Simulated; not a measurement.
# Simulated STM of Pd(211), part 2 of 2

Aim: Tersoff-Hamann images and vacuum spectra of Pd(211).

Plane-wave DFT, LDA, built-in PAW (the session's first sound run).

So far, work function, upper face (eV): step 2 (relaxation) 5.38.

### Step 3. Band densities for the images (continued)

Band density in the cb plane at fractional x = 0.000, with atoms of Pd within 0.2 Å of it.

Values in Å⁻³, 10 rows by 16 columns, each cell a mean:
```
0.0 0.0 0.0 0.0 0.3 0.7 0.0 0.0 0.0 0.4 0.4 0.0 0.0 0.0 0.0 0.0
0.0 0.0 0.0 0.1 0.0 0.1 0.0 0.0 0.1 0.0 0.0 0.0 0.0 0.0 0.0 0.0
0.0 0.0 0.1 0.9 0.3 0.0 0.0 0.3 0.7 0.0 0.0 0.0 0.0 0.0 0.0 0.0
0.0 0.0 0.2 1.3 0.4 0.0 0.0 0.3 0.8 0.1 0.0 0.0 0.0 0.0 0.0 0.0
0.0 0.0 0.1 0.2 0.1 0.0 0.0 0.1 0.1 0.0 0.0 0.1 0.0 0.0 0.0 0.0
0.0 0.0 0.0 0.0 0.0 0.0 0.4 0.1 0.0 0.0 0.4 0.7 0.1 0.0 0.0 0.0
0.0 0.0 0.0 0.0 0.0 0.1 0.9 0.4 0.0 0.0 0.6 1.1 0.1 0.0 0.0 0.0
0.0 0.0 0.0 0.0 0.0 0.0 0.4 0.1 0.0 0.0 0.1 0.2 0.0 0.0 0.0 0.0
0.0 0.0 0.0 0.0 0.1 0.2 0.0 0.0 0.0 0.2 0.2 0.0 0.0 0.0 0.0 0.0
0.0 0.0 0.0 0.0 0.5 0.9 0.0 0.0 0.0 0.9 0.7 0.0 0.0 0.0 0.0 0.0
```
Columns run along c (16.0 Å, from fractional 0.23 to 0.85 of the cell), rows up along b (6.7 Å). Atoms in or near the plane, at fractional coordinates: Pd at (0.36, 0.67), Pd at (0.42, 0.00), Pd at (0.48, 0.34), Pd at (0.54, 0.68), Pd at (0.61, 0.02), Pd at (0.66, 0.37).

Band density in the cb plane at fractional x = 0.000, with atoms of Pd within 0.2 Å of it.

Ten steps, logarithmic in the rise over the least value, from '0' (0.0 Å⁻³) to '9' (2.7 Å⁻³), each cell a mean:
```
00011222211368986311211136888642100000000000
00001222111256764211111124665421100000000000
00001112222223332101223322333221100000000000
00000123566531111112466652112221100000000000
00000135789742111113688863112222100000000000
00000136899852112113689974112222110000000000
00000136899852112112588874111222110000000000
00000124677631111111366653111222211000000000
00000013444321011222223321012444421000000000
00000011222211124555321111125787642100000000
00000001122221136888521111136999853100000000
00000001122221136998631122126999863100000000
00000001112221136888631121125788853100000000
00000011111111124676521111113456532100000000
00000111111122222333210012333233321000000000
00001122211245553211110135676432110000000000
00011233211368875211111147998632100000000000
00011233211479986311221258999742100000000000
```
Columns run along c (16.0 Å, from fractional 0.23 to 0.85 of the cell), rows up along b (6.7 Å). Atoms in or near the plane, at fractional coordinates: Pd at (0.36, 0.67), Pd at (0.42, 0.00), Pd at (0.48, 0.34), Pd at (0.54, 0.68), Pd at (0.61, 0.02), Pd at (0.66, 0.37).

By hand: a state at energy E under a flat barrier decays with κ = 0.512 √(barrier in eV) Å⁻¹. For the window at +0.3 V the mean barrier is 5.40 − (+0.15) = 5.25 eV, so κ = 1.17 Å⁻¹ for states at the zone centre; the fit gives 1.24 Å⁻¹. It is larger, as for states with momentum along the surface, which decay faster.

Over the biases and setpoints the corrugation runs from 0.62 to 1.2 Å.

### Step 4. A changed input

A run with a changed input: it repeats the earlier run that gave the images with kpoints.mp_grid.grid from [22, 10, 1] to [6, 3, 1]; its output block differs too.

File input.yaml:

```yaml
crystal:
  lattice:
    - [2.75064538, 0.0, 0.0]
    - [0.0, 6.73767764, 0.0]
    - [0.0, 0.0, 25.7344721745]
  atoms:
    - { symbol: Pd, position: [0.5, 0.0, 0.3302962634] }
    - { symbol: Pd, position: [0.0, 0.66666667, 0.3611514882] }
    - { symbol: Pd, position: [0.5, 0.33333333, 0.3920067131] }
    - { symbol: Pd, position: [0.0, 0.0, 0.4228619379] }
    - { symbol: Pd, position: [0.5, 0.6674275659, 0.4517035162] }
    - { symbol: Pd, position: [0.0, 0.3363960262, 0.4817270709] }
    - { symbol: Pd, position: [0.5, 0.00588431, 0.5129924274] }
    - { symbol: Pd, position: [0.0, 0.678476893, 0.5414244023] }
    - { symbol: Pd, position: [0.5, 0.3440879599, 0.5698117118] }
    - { symbol: Pd, position: [0.0, 0.017961474, 0.6058050195] }
    - { symbol: Pd, position: [0.5, 0.6912378722, 0.6309589195] }
    - { symbol: Pd, position: [0.0, 0.3662075118, 0.6566069646] }
kpoints:
  mp_grid: { grid: [6, 3, 1] }
hamiltonian:
  xc: lda
scf:
  occupations: { method: fermi_dirac, width: 0.05 }
  convergence: { dr2_threshold: 1.0e-09 }
  n_extra_bands: 25
efield:
  axis: 3
  dipole_correction: true
  ramp_position: 0.97
  ramp_width: 0.06
output:
  band_densities: [{ e_range: [-1.0, 0] }, { e_range: [0, 1.0] }]
  write_potential: true
  write_density: true
  volumetric_format: npy
```

Command:

```console
> dft run input.yaml --threads 4 --pin off --max-ram 6144MiB --backend cpu --events-out ev --progress --plain --runs-dir out
```

It took 17 s on 4 threads of Intel Xeon Platinum 8488C (Sapphire Rapids), shared host; peak memory 1.6 GiB.

```
                                    quantity   this run  earlier run  difference
              work function, upper face (eV)      5.375        5.397      -0.021
              work function, lower face (eV)      5.312        5.333      -0.020
               dipole along the normal (e·Å)  -0.006428    -0.006537      1.1e-4
                decay constant at -1 V (Å⁻¹)      1.356        1.331       0.025
corrugation at -1 V, setpoint from 2.5 Å (Å)      1.097        1.095      0.0017
                decay constant at +1 V (Å⁻¹)      1.184        1.179      0.0053
corrugation at +1 V, setpoint from 2.5 Å (Å)      1.048       0.9873       0.061
```

What moves beyond 0.01 in its unit (for the dipole 0.5 % and 5e-5 e·Å, for corrugations under 0.1 Å a tenth of their size): corrugation at +1 V, setpoint from 2.5 Å (+0.0608 Å), decay constant at -1 V (+0.025 Å⁻¹), dipole along the normal (+0.000109 e·Å), work function, upper face (-0.0214 eV) and work function, lower face (-0.0204 eV).

The change shows in the results, which are not taken further.

### Step 5. Summary of results

| Quantity | Value |
| --- | --- |
| work function | 5.40 eV |
| filled states, sample bias -0.3 V, setpoint the mean density at 2.5 Å | corrugation 1.2 Å, highest over Pd |
| filled states, sample bias -0.3 V, setpoint the mean density at 4 Å | corrugation 0.76 Å, highest over Pd |
| filled states, sample bias -1 V, setpoint the mean density at 2.5 Å | corrugation 1.1 Å, highest over Pd |
| filled states, sample bias -1 V, setpoint the mean density at 4 Å | corrugation 0.72 Å, highest over Pd |
| filled states, sample bias -2 V, setpoint the mean density at 2.5 Å | corrugation 0.92 Å, highest over Pd |
| filled states, sample bias -2 V, setpoint the mean density at 4 Å | corrugation 0.63 Å, highest over Pd |
| empty states, sample bias +0.3 V, setpoint the mean density at 2.5 Å | corrugation 1.2 Å, highest over Pd |
| empty states, sample bias +0.3 V, setpoint the mean density at 4 Å | corrugation 0.76 Å, highest over Pd |
| empty states, sample bias +1 V, setpoint the mean density at 2.5 Å | corrugation 0.99 Å, highest over Pd |
| empty states, sample bias +1 V, setpoint the mean density at 4 Å | corrugation 0.62 Å, highest over Pd |
| empty states, sample bias +2 V, setpoint the mean density at 2.5 Å | corrugation 1.0 Å, highest over Pd |
| empty states, sample bias +2 V, setpoint the mean density at 4 Å | corrugation 0.69 Å, highest over Pd |

What this shows: The bright spots lie over Pd in the filled states and over Pd in the empty states, with corrugations from 0.62 to 1.2 Å. Between 3 and 5 Å the density falls as exp(−2κz) with κ from 1.09 to 1.35 Å⁻¹, so the current drops by a factor of 8.9 to 15 per ångström. On this stepped face the corrugation is mostly the profile of the step. The Tersoff-Hamann model takes an s-wave tip and leaves out forces between tip and sample. Images nearer than 3 Å are at the edge of what it can describe. The in-plane cell was held at the value typed in, not relaxed. Spin-orbit coupling is left out, which matters for the bands of elements this heavy.

[Logs are printed without paths, hosts, clocks, repeated set-up lines and the standing remarks that a program may print on its own settings, such as how far it seeks lower states.]

[Hosts, paths, dates, database ids (printed as entryN), source tags and the programs' standing remarks are cut or masked in the printed files.]
